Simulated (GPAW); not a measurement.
## Settings that the conductance of a Pd chain with one bond drawn out by 1.4 Å needs

The cell holds 14 atoms: 14 Pd. Its edges and angles: a = 9.000 Å, b = 9.000 Å, c = 36.400 Å, α = 90.0°, β = 90.0°, γ = 90.0°. Regions: left lead, 7 atoms (7 Pd); right lead, 7 atoms (7 Pd). Vacuum lies along a and b. The structure is stacked along c, and the current runs across the ab planes.

```yaml
method: GPAW LCAO, PAW setups; Landauer transmission from Green's functions with principal layers (ASE), zero bias (and 1 further level or step)
program: GPAW 26.7.0
settings_of_one_run: szp(dzp) basis, LDA, grid spacing 0.2 Å, smearing width 0.1 eV, energies (-3, 3, 0.075) eV, broadening 0.0001 eV, 1×1×2 SCF mesh, 9 k-points along the leads, period 12.5 Å, temperature 300 K, bias (0.1, 0.2, 0.5, 1, 1.5, 2) V, stretch 1.4 Å
cost: 17 runs, 1.7 h in all on 2 threads of Intel Xeon Platinum 8259CL at 2.50GHz (Skylake/Cascade Lake), shared host (the runs of this entry)
notes: The geometry was built from estimated bond lengths and not relaxed, so the numbers describe this model structure. The run had no spin polarisation, so a magnetic state, which chains and small molecules with open shells often have, wasn’t tested. The currents use the zero-bias T(E) throughout, which holds only while the bias is small against the distance to the nearest feature. Within about eight thermal energies of the Fermi level ln T(E) bends sharply from one computed energy to the next, or the lead’s channel count changes, so the thermal averages, above all the thermopower, rest on an interpolation that may be rough.
conductance_at_the_base_settings: 0.587 G₀
range_over_the_periods_in_a_principal_layer_3_to_6: 0.587 to 0.998 G₀
range_over_the_broadening_1p0e_6_to_0p05_ev: 0.126 to 0.590 G₀
range_over_the_density_threshold_1p0e_6_to_0p1: 0.503 to 0.593 G₀
range_over_the_width_of_the_vacuum_box_5_to_13_a: 0.569 to 0.790 G₀
```

At the base settings the conductance, averaged at 300 K, is 0.587 G₀. In the periods in a principal layer, 5 already gives the conductance within 3 % of the finest value tried; currents at finite bias may need more.

[Logs are printed without paths, hosts, clocks, repeated set-up lines and the standing remarks that a program may print on its own settings, such as how far it seeks lower states.]

[Hosts, paths, dates, database ids (printed as entryN), source tags and the programs' standing remarks are cut or masked in the printed files.]
